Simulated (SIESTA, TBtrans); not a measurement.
# 1 layer of LiF(001) between Al(100) leads: electron transport, first of a series, part 2 of 4

How does the conductance change along a series of junctions, the first being 1 layer of LiF(001) between Al(100) leads? The current runs along the third cell vector; the first and last atoms are layers of the leads.

SIESTA 5.4.2 and TBtrans 5.4.2; PBE, numerical atomic orbitals (DZP), PseudoDojo norm-conserving files converted to PSML; Green functions with half-infinite leads (the session's first sound run).

So far. Step 2 (The electrode): SIESTA lists orbital radii in bohr. The longest on the lead's atoms, 7.97 bohr, is 4.22 Å, so two such orbitals overlap up to 8.43 Å; the nearest atoms of layers two apart are 10.30 Å apart. The projectors of the pseudopotentials let the Hamiltonian reach a little farther than the overlap. Step 3 (The junction at zero bias, 15 atoms, case layers 1): This run is periodic; the leads' self-energies come in only at the next step.

## (4) T(E) at 0 V, 15 atoms, case layers 1

This step: PBE, numerical atomic orbitals (DZP), PseudoDojo norm-conserving files converted to PSML; Hamiltonian of the periodic cell between leads' self-energies (TBtrans 5.4.2).

T(E) comes from the Green function of the saved Hamiltonian with both leads attached, energy by energy.

TBT.fdf

```
TS.Voltage 0 eV
TBT.HS DEV.TSHS
%block TBT.k
  18 0 0 0.0
  0 18 0 0.0
  0 0 1 0.0
%endblock TBT.k
%block TBT.Contour.line
  from -1.02 eV to 1.02 eV
  delta 0.04 eV
  method mid-rule
%endblock TBT.Contour.line
TBT.T.Bulk true
TBT.DOS.Gf true
TBT.T.Eig 0
TBT.Elecs.Eta 0.0001 eV
%include DEV.fdf
```

Started as:

```bash
OMP_NUM_THREADS=1 mpirun -n 4 tbtrans TBT.fdf > s0.tbt0.out
```

The program printed:

```text
[set-up: chosen lines alone; mixer, timer, moment and ruler lines and repeats of a warning are left out throughout]
                           *  WELCOME TO TBtrans  *
reinit: Reading from file TBT.fdf
reinit: System Label: DEV
tbt: Number of transport k-points = 164
tbt: Electronic temperature (reference)             =  300.0000 K
tbt: No applied bias
tbt:           >> Electrodes <<
tbt: >> Left
tbt:   Chemical shift                               =    0.000000 eV
tbt:   Electronic temperature                       =  300.000000 K
tbt:   Electrode self-energy imaginary Eta          =  0.1000E-03 eV
tbt: >> Right
tbt:   Chemical shift                               =    0.000000 eV
tbt:   Electronic temperature                       =  300.000000 K
tbt:   Electrode self-energy imaginary Eta          =  0.1000E-03 eV
ts:              >> TBtrans contour <<
 Left principal cell is perfect!
 Right principal cell is perfect!
Region (7): [A]-device
  [ 5 -- 11 ]
  [ 1 -- 4 ]
  [ 5 -- 8 ]
  [ 12 -- 15 ]
  [ 8 -- 11 ]
Region (3): [TRI] device region
tbt: [memory] sum of electrode and sparse: 10.723 MB
tbt: Estimated file size of DEV.TBT.nc: 6.104 MB
[...]
Currents (ensure entire Fermi function window):
Left -> Right, V [V] / I [A]:  0.00000     V /  0.00000     A
Left -> Right, V [V] / P [W]:  0.00000     V /  0.00000     W
```

The job ended after 41 s (4 MPI ranks of Arm Neoverse V2, shared host; peak memory 0.21 GiB).

Numbers from this step:

* transmission at the Fermi level: 0.06274
* open channels of the lead: 1.682
* conductance: 0.06466 G₀
* conductance per area: 6.14e13 S/m²

One spin. Transmission against energy, zero at the Fermi level:

```csv
energy (eV),transmission
-1.000,0.0442
-0.920,0.0483
-0.880,0.0590
-0.800,0.0455
-0.720,0.0753
-0.640,0.0493
-0.600,0.0531
-0.520,0.0462
-0.440,0.0614
-0.360,0.0602
-0.320,0.0456
-0.240,0.0594
-0.160,0.0531
-0.120,0.0495
-0.040,0.0845
0.000,0.0627
0.040,0.0520
0.120,0.0539
0.160,0.0647
0.240,0.0832
0.320,0.0584
0.360,0.0535
0.440,0.0539
0.520,0.0737
0.600,0.110
0.640,0.0921
0.720,0.0811
0.800,0.0611
0.880,0.0776
0.920,0.0552
1.000,0.0760
```

At the mean Fermi level; k in fractions of b1, b2. Transmission by k, the first 40 of 164 rows:

```csv
k1,k2,weight,t
-0.4444,0,0.006173,0.1611
-0.3889,0,0.006173,7.25e-4
-0.3333,0,0.006173,2.49e-5
-0.2778,0,0.006173,0.03287
-0.2222,0,0.006173,0.05547
-0.1667,0,0.006173,0.07509
-0.1111,0,0.006173,0.09388
-0.05556,0,0.006173,0.1084
0,0,0.003086,0.1133
0.5,0,0.003086,0.1674
-0.4444,0.05556,0.006173,0.1555
-0.3889,0.05556,0.006173,0.2454
-0.3333,0.05556,0.006173,4.57e-5
-0.2778,0.05556,0.006173,0.02622
-0.2222,0.05556,0.006173,0.05101
-0.1667,0.05556,0.006173,0.07028
-0.1111,0.05556,0.006173,0.0888
-0.05556,0.05556,0.006173,0.1033
0,0.05556,0.006173,0.1084
0.05556,0.05556,0.006173,0.1033
0.1111,0.05556,0.006173,0.0888
0.1667,0.05556,0.006173,0.07028
0.2222,0.05556,0.006173,0.05101
0.2778,0.05556,0.006173,0.02622
0.3333,0.05556,0.006173,4.57e-5
0.3889,0.05556,0.006173,0.2454
0.4444,0.05556,0.006173,0.1555
0.5,0.05556,0.006173,0.1588
-0.4444,0.1111,0.006173,0.1366
-0.3889,0.1111,0.006173,0.3618
-0.3333,0.1111,0.006173,1.44e-4
-0.2778,0.1111,0.006173,5.98e-5
-0.2222,0.1111,0.006173,0.03774
-0.1667,0.1111,0.006173,0.05758
-0.1111,0.1111,0.006173,0.07504
-0.05556,0.1111,0.006173,0.0888
0,0.1111,0.006173,0.09388
0.05556,0.1111,0.006173,0.0888
0.1111,0.1111,0.006173,0.07504
0.1667,0.1111,0.006173,0.05758
```

Mulliken DOS an atom, one spin over height of the atomic layer and energy from the Fermi level.

Values in states/eV, 22 rows by 6 columns, each cell a mean:
```
0.20 0.23 0.01 0.23 0.22 0.25
0.22 0.29 0.03 0.27 0.23 0.25
0.18 0.21 0.02 0.21 0.19 0.20
0.22 0.27 0.03 0.26 0.23 0.23
0.20 0.25 0.02 0.25 0.21 0.21
0.18 0.22 0.02 0.22 0.19 0.19
0.20 0.27 0.04 0.25 0.21 0.21
0.17 0.19 0.01 0.19 0.18 0.19
0.18 0.22 0.02 0.21 0.20 0.20
0.20 0.26 0.04 0.25 0.22 0.23
0.17 0.19 0.02 0.19 0.19 0.21
0.24 0.29 0.04 0.28 0.25 0.26
0.16 0.19 0.02 0.19 0.17 0.19
0.16 0.19 0.02 0.19 0.18 0.20
0.51 0.37 0.02 0.22 0.26 0.34
0.27 0.26 0.02 0.22 0.21 0.23
0.14 0.17 0.02 0.17 0.15 0.16
0.16 0.19 0.03 0.19 0.17 0.17
0.17 0.21 0.03 0.21 0.18 0.18
0.14 0.17 0.02 0.17 0.16 0.16
0.16 0.19 0.02 0.19 0.17 0.16
0.17 0.20 0.03 0.20 0.18 0.18
```
Columns: height of the atomic layer (Å) from 9.09 to 20.4 (not evenly spaced); rows upwards: energy from the Fermi level (eV) from -1 to 1.

One spin. Open channels of the lead against energy, zero at the Fermi level:

```csv
energy (eV),open channels of the lead
-1.000,1.55
-0.920,1.53
-0.880,1.53
-0.800,1.56
-0.720,1.56
-0.640,1.53
-0.600,1.53
-0.520,1.53
-0.440,1.53
-0.360,1.51
-0.320,1.51
-0.240,1.53
-0.160,1.56
-0.120,1.53
-0.040,1.71
0.000,1.68
0.040,1.71
0.120,1.70
0.160,1.70
0.240,1.77
0.320,1.74
0.360,1.66
0.440,1.70
0.520,1.68
0.600,1.75
0.640,1.75
0.720,1.77
0.800,1.75
0.880,1.81
0.920,1.84
1.000,1.89
```

One spin; device region. The density of states, device by energy, zero at the Fermi level; read off at these points:

energy (eV), density of states, device (states/eV) and a bar from the least value:
```
   -1.000       0.87 #
   -0.920       0.88 #
   -0.800       0.82 
   -0.720       1.24 #####
   -0.600       1.07 ###
   -0.520       0.80 
   -0.440       1.13 ####
   -0.360       3.51 ##############################
   -0.320       0.83 
   -0.240       0.97 ##
   -0.160       0.90 #
   -0.040       1.58 #########
    0.000       1.15 ####
    0.040       0.97 ##
    0.160       1.59 #########
    0.240       1.13 ####
    0.320       0.94 ##
    0.400       1.58 #########
    0.440       0.92 #
    0.520       1.00 ##
    0.600       1.28 #####
    0.720       1.26 #####
    0.800       0.97 ##
    0.880       1.75 ###########
    0.920       1.02 ##
    1.000       1.17 ####
```

The conductance is 0.0647 G0. By hand: With G0 = 2e²/h = 77.48 µS, G = 0.0647 × 77.48 µS = 5.01 µS, a resistance of 200 kΩ a cell. Per area that is a resistance of 0.0163 Ω µm².

## (5) The junction at zero bias, 16 atoms, case layers 2

This step: PBE, numerical atomic orbitals (DZP), PseudoDojo norm-conserving files converted to PSML; periodic run of the junction (SIESTA 5.4.2).

System of this step: 2 layers of LiF(001) between Al(100) leads. The cell holds 16 atoms: 12 Al, 2 F and 2 Li. Cell: a = 2.857 Å, b = 2.857 Å, c = 29.450 Å, α = 90.0°, β = 90.0°, γ = 90.0°. Regions: left electrode layer, 4 atoms (4 Al); scattering region, 8 atoms (4 Al, 2 F and 2 Li); right electrode layer, 4 atoms (4 Al). The structure's axis is c.

Changed here: layers 2.

DEV.fdf

```
SystemLabel DEV
NumberOfAtoms 16
NumberOfSpecies 3
%block ChemicalSpeciesLabel
  1 13 Al
  2 9 F
  3 3 Li
%endblock ChemicalSpeciesLabel
LatticeConstant 1.0 Ang
%block LatticeVectors
  2.856711 0.000000 0.000000
  0.000000 2.856711 0.000000
  0.000000 0.000000 29.450000
%endblock LatticeVectors
AtomicCoordinatesFormat Ang
%block AtomicCoordinatesAndAtomicSpecies
  0.000000 0.000000 1.010000 1
  1.428356 1.428356 3.030000 1
  0.000000 0.000000 5.050000 1
  1.428356 1.428356 7.070000 1
  0.000000 0.000000 9.090000 1
  1.428356 1.428356 11.110000 1
  1.428356 1.428356 13.710000 2
  0.000000 0.000000 13.710000 3
  0.000000 0.000000 15.740000 2
  1.428356 1.428356 15.740000 3
  0.000000 0.000000 18.340000 1
  1.428356 1.428356 20.360000 1
  0.000000 0.000000 22.380000 1
  1.428356 1.428356 24.400000 1
  0.000000 0.000000 26.420000 1
  1.428356 1.428356 28.440000 1
%endblock AtomicCoordinatesAndAtomicSpecies
XC.Functional GGA
XC.Authors PBE
PAO.BasisSize DZP
PAO.EnergyShift 0.01 Ry
PAO.SplitNorm 0.15
Mesh.Cutoff 300 Ry
ElectronicTemperature 300 K
Spin non-polarized
MaxSCFIterations 200
SCF.MustConverge true
SCF.DM.Tolerance 0.0001
SCF.H.Tolerance 0.001 eV
SCF.Mixer.Method Pulay
SCF.Mixer.Weight 0.05
SCF.Mixer.History 10
WriteMullikenPop 1
PAO.Polarization.NonPerturbative true
%block kgrid.MonkhorstPack
  10 0 0 0.0
  0 10 0 0.0
  0 0 2 0.0
%endblock kgrid.MonkhorstPack
%block TS.Elecs
  Left
  Right
%endblock TS.Elecs
%block TS.Elec.Left
  HS ELEC.TSHS
  DM-init bulk
  chemical-potential Left
  semi-inf-direction -A3
  electrode-position 1
  bulk true
  Eta 0.0001 eV
  Out-of-core true
  tbt.Out-of-core false
%endblock TS.Elec.Left
%block TS.Elec.Right
  HS ELEC.TSHS
  DM-init bulk
  chemical-potential Right
  semi-inf-direction +A3
  electrode-position end -1
  bulk true
  Eta 0.0001 eV
  Out-of-core true
  tbt.Out-of-core false
%endblock TS.Elec.Right
%block TS.ChemPots
  Left
  Right
%endblock TS.ChemPots
%block TS.ChemPot.Left
  mu V/2
  contour.eq
    begin
      C-Left
      T-Left
    end
%endblock TS.ChemPot.Left
%block TS.Contour.C-Left
  part circle
  from -70.0 eV + V/2 to -10 kT + V/2
  points 40
  method g-legendre
%endblock TS.Contour.C-Left
%block TS.Contour.T-Left
  part tail
  from prev to inf
  points 10
  method g-fermi
%endblock TS.Contour.T-Left
%block TS.ChemPot.Right
  mu -V/2
  contour.eq
    begin
      C-Right
      T-Right
    end
%endblock TS.ChemPot.Right
%block TS.Contour.C-Right
  part circle
  from -70.0 eV - V/2 to -10 kT - V/2
  points 40
  method g-legendre
%endblock TS.Contour.C-Right
%block TS.Contour.T-Right
  part tail
  from prev to inf
  points 10
  method g-fermi
%endblock TS.Contour.T-Right
TS.Elecs.Neglect.Principal true
TS.Contours.Eq.Pole 2.5 eV
%block TS.Contours.nEq
  neq
%endblock TS.Contours.nEq
%block TS.Contour.nEq.neq
  part line
  from -|V|/2 - 5 kT to |V|/2 + 5 kT
  delta 0.02 eV
  method mid-rule
%endblock TS.Contour.nEq.neq
Diag.ParallelOverK true
SaveElectrostaticPotential true
DM.UseSaveDM true
SolutionMethod diagon
TS.HS.Save true
```

Started as:

```bash
OMP_NUM_THREADS=1 mpirun -n 4 siesta DEV.fdf > s1.scf0.out
```

The program printed:

```text
[...]
initatomlists: Number of atoms, orbitals, and projectors:     16   194   258
siesta: k-grid: Number of k-points = 116
Attempting to read DM from file... Failed...
InitMesh: MESH = 30 x 30 x 320 = 288000
[...]
iscf     Eharris(eV)        E_KS(eV)     FreeEng(eV)     dDmax    Ef(eV) dHmax(eV)
[...]
scf:   15    -2493.480231    -2493.480225    -2493.492763  0.000382 -4.878804  0.003465
   scf:   16    -2493.480225    -2493.480225    -2493.492763  0.000027 -4.878762  0.002752
   scf:   17    -2493.480226    -2493.480225    -2493.492764  0.000151 -4.878565  0.001412
   scf:   18    -2493.480226    -2493.480226    -2493.492764  0.000085 -4.878456  0.000802
[...]
SCF Convergence by DM+H criterion
max |DM_out - DM_in|         :     0.0000849213
max |H_out - H_in|      (eV) :     0.0008024657
SCF cycle converged after 18 iterations
siesta:         Total =   -2493.480226
siesta:         Fermi =      -4.878456
Job completed
```

Run time: 58 s. Hardware: 4 MPI ranks; peak memory 1.2 GiB.

Counted from each run's Fermi level, the end layer's on-site energies lie 0.0080 eV from those of the bulk electrode, a small step on average.

## (6) T(E) at 0 V, 16 atoms, case layers 2

This step: PBE, numerical atomic orbitals (DZP), PseudoDojo norm-conserving files converted to PSML; Hamiltonian of the periodic cell between leads' self-energies (TBtrans 5.4.2).

TBT.fdf is that of step 4.

Started as:

```bash
OMP_NUM_THREADS=1 mpirun -n 4 tbtrans TBT.fdf > s1.tbt0.out
```

The program printed:

```text
[set-up: chosen lines alone; mixer, timer, moment and ruler lines and repeats of a warning are left out throughout]
                           *  WELCOME TO TBtrans  *
reinit: Reading from file TBT.fdf
reinit: System Label: DEV
tbt: Number of transport k-points = 164
tbt: Electronic temperature (reference)             =  300.0000 K
tbt: No applied bias
tbt:           >> Electrodes <<
tbt: >> Left
tbt:   Chemical shift                               =    0.000000 eV
tbt:   Electronic temperature                       =  300.000000 K
[...]
tbt:   Chemical shift                               =    0.000000 eV
tbt:   Electronic temperature                       =  300.000000 K
tbt:   Electrode self-energy imaginary Eta          =  0.1000E-03 eV
ts:              >> TBtrans contour <<
 Left principal cell is perfect!
 Right principal cell is perfect!
Region (8): [A]-device
  [ 5 -- 12 ]
  [ 1 -- 4 ]
  [ 13 -- 16 ]
  [ 8 -- 12 ]
Region (2): [TRI] device region
tbt: [memory] sum of electrode and sparse: 10.706 MB
tbt: Estimated file size of DEV.TBT.nc: 6.295 MB
[...]
Currents (ensure entire Fermi function window):
Left -> Right, V [V] / I [A]:  0.00000     V /  0.00000     A
Left -> Right, V [V] / P [W]:  0.00000     V /  0.00000     W
```

Run time: 42 s. Hardware: 4 MPI ranks; peak memory 0.21 GiB.

One spin. Transmission against energy, zero at the Fermi level:

```csv
energy (eV),transmission
-1.000,0.00109
-0.960,0.00110
-0.880,0.00117
-0.840,0.00118
-0.800,0.00695
-0.720,0.00123
-0.680,0.00119
-0.640,0.00122
-0.560,0.00203
-0.520,0.00119
-0.440,0.00118
-0.400,0.00119
-0.360,0.00249
-0.280,0.00121
-0.240,0.00123
-0.200,0.00130
-0.120,0.00566
-0.080,0.0237
-0.040,0.00137
0.000,0.00214
0.040,0.00405
0.080,0.00624
0.120,0.00143
0.200,0.00151
0.240,0.00156
0.280,0.00334
0.320,0.0166
0.360,0.00142
0.400,0.00138
0.440,0.00144
0.520,0.00447
0.560,0.0242
0.640,0.0240
0.680,0.0144
0.720,0.00182
0.800,0.00505
0.840,0.0212
0.880,0.00164
0.960,0.00168
1.000,0.00170
```

The conductance is 0.00362 G0, 0.056 times that of the case layers 1. That is a thermal mean; T at the Fermi level itself gives 0.00214 G0, and T(E) is not smooth near it. Per area that is a resistance of 0.291 Ω µm².

## (7) Self-consistent junction, 0 V, 19 atoms, case layers 3

This step: PBE, numerical atomic orbitals (DZP), PseudoDojo norm-conserving files converted to PSML; periodic run of the junction (SIESTA 5.4.2).

System of this step: 3 layers of LiF(001) between Al(100) leads. The cell holds 19 atoms: 13 Al, 3 F and 3 Li. Cell: a = 2.857 Å, b = 2.857 Å, c = 33.500 Å, α = 90.0°, β = 90.0°, γ = 90.0°. Regions: left electrode layer, 4 atoms (4 Al); scattering region, 11 atoms (5 Al, 3 F and 3 Li); right electrode layer, 4 atoms (4 Al). The structure's axis is c.

Changed here: layers 3.

Edit DEV.fdf of step 5 so:

```diff
@@ -1,3 +1,3 @@
 SystemLabel DEV
-NumberOfAtoms 16
+NumberOfAtoms 19
 NumberOfSpecies 3
@@ -12,3 +12,3 @@
   0.000000 2.856711 0.000000
-  0.000000 0.000000 29.450000
+  0.000000 0.000000 33.500000
 %endblock LatticeVectors
@@ -26,8 +26,11 @@
   1.428356 1.428356 15.740000 3
-  0.000000 0.000000 18.340000 1
-  1.428356 1.428356 20.360000 1
-  0.000000 0.000000 22.380000 1
-  1.428356 1.428356 24.400000 1
-  0.000000 0.000000 26.420000 1
-  1.428356 1.428356 28.440000 1
+  1.428356 1.428356 17.770000 2
+  0.000000 0.000000 17.770000 3
+  1.428356 1.428356 20.370000 1
+  0.000000 0.000000 22.390000 1
+  1.428356 1.428356 24.410000 1
+  0.000000 0.000000 26.430000 1
+  1.428356 1.428356 28.450000 1
+  0.000000 0.000000 30.470000 1
+  1.428356 1.428356 32.490000 1
 %endblock AtomicCoordinatesAndAtomicSpecies
```

Started as:

```bash
OMP_NUM_THREADS=1 mpirun -n 4 siesta DEV.fdf > s2.scf0.out
```

The program printed:

```text
[...]
initatomlists: Number of atoms, orbitals, and projectors:     19   226   297
siesta: k-grid: Number of k-points = 116
Attempting to read DM from file... Failed...
InitMesh: MESH = 30 x 30 x 360 = 324000
[...]
iscf     Eharris(eV)        E_KS(eV)     FreeEng(eV)     dDmax    Ef(eV) dHmax(eV)
[...]
scf:   19    -3426.441222    -3426.441222    -3426.454670  0.000034 -5.056416  0.006703
   scf:   20    -3426.441229    -3426.441226    -3426.454671  0.000383 -5.055952  0.001430
   scf:   21    -3426.441226    -3426.441226    -3426.454671  0.000019 -5.055922  0.001420
   scf:   22    -3426.441226    -3426.441226    -3426.454671  0.000081 -5.055812  0.000818
[...]
SCF Convergence by DM+H criterion
max |DM_out - DM_in|         :     0.0000812836
max |H_out - H_in|      (eV) :     0.0008179926
SCF cycle converged after 22 iterations
siesta:         Total =   -3426.441226
siesta:         Fermi =      -5.055812
Job completed
```

Elapsed: 83 s, on 4 MPI ranks; peak memory 1.2 GiB.

Counted from each run's Fermi level, the end layer's on-site energies lie 0.023 eV from those of the bulk electrode, a small step on average.

## (8) Transmission at zero bias, 19 atoms, case layers 3

This step: PBE, numerical atomic orbitals (DZP), PseudoDojo norm-conserving files converted to PSML; Hamiltonian of the periodic cell between leads' self-energies (TBtrans 5.4.2).

TBT.fdf is that of step 6.

Started as:

```bash
OMP_NUM_THREADS=1 mpirun -n 4 tbtrans TBT.fdf > s2.tbt0.out
```

The program printed:

```text
[set-up: chosen lines alone; mixer, timer, moment and ruler lines and repeats of a warning are left out throughout]
                           *  WELCOME TO TBtrans  *
reinit: Reading from file TBT.fdf
reinit: System Label: DEV
tbt: Number of transport k-points = 164
tbt: Electronic temperature (reference)             =  300.0000 K
tbt: No applied bias
tbt:           >> Electrodes <<
tbt: >> Left
tbt:   Chemical shift                               =    0.000000 eV
tbt:   Electronic temperature                       =  300.000000 K
[...]
tbt:   Chemical shift                               =    0.000000 eV
tbt:   Electronic temperature                       =  300.000000 K
tbt:   Electrode self-energy imaginary Eta          =  0.1000E-03 eV
ts:              >> TBtrans contour <<
 Left principal cell is perfect!
 Right principal cell is perfect!
Region (11): [A]-device
  [ 5 -- 15 ]
  [ 1 -- 4 ]
  [ 16 -- 19 ]
  [ 12 -- 15 ]
Region (3): [TRI] device region
tbt: [memory] sum of electrode and sparse: 11.807 MB
tbt: Estimated file size of DEV.TBT.nc: 7.316 MB
[...]
Currents (ensure entire Fermi function window):
Left -> Right, V [V] / I [A]:  0.00000     V /  0.00000     A
Left -> Right, V [V] / P [W]:  0.00000     V /  0.00000     W
```

Elapsed: 42 s, on 4 MPI ranks; peak memory 0.26 GiB.

One spin. Transmission against energy, zero at the Fermi level:

energy (eV), log10 transmission and a bar from the least value:
```
   -1.000       -4.1 ##
   -0.920       -4.2 #
   -0.880       -2.1 #########################
   -0.800       -3.2 ############
   -0.720       -4.1 ##
   -0.640       -4.2 #
   -0.600       -2.8 ################
   -0.520       -4.1 ##
   -0.440       -4.3 
   -0.360       -4.2 ##
   -0.320       -3.7 #######
   -0.240       -4.3 
   -0.160       -3.1 ##############
   -0.120       -3.5 #########
   -0.080       -1.7 #############################
   -0.040       -4.3 #
    0.000       -4.0 ###
    0.040       -3.7 #######
    0.120       -4.2 #
    0.160       -4.2 #
    0.240       -4.1 ##
    0.320       -1.6 ##############################
    0.360       -4.3 
    0.440       -4.3 
    0.520       -4.2 #
    0.600       -3.1 ##############
    0.640       -3.4 ##########
    0.680       -1.8 ############################
    0.720       -4.2 #
    0.800       -3.5 #########
    0.880       -4.3 
    0.920       -4.2 #
    1.000       -4.2 #
```

The conductance is 7.0e-4 G0, 0.011 times that of the case layers 1. That is a thermal mean; T at the Fermi level itself gives 9.7e-5 G0, and T(E) is not smooth near it. One point of the energy grid, at -0.08 eV, carries about 86 % of the thermally weighted sum, so the grid doesn't resolve T(E) there and the value is uncertain. Per area that is a resistance of 1.51 Ω µm².

(Part 2 of 4 ends here.)

[Logs are printed without paths, hosts, clocks, repeated set-up lines and the standing remarks that a program may print on its own settings, such as how far it seeks lower states.]

[Hosts, paths, dates, database ids (printed as entryN), source tags and the programs' standing remarks are cut or masked in the printed files.]

[The hand estimate by Mott's formula is printed only where it lies within 25 % of the full integral.]
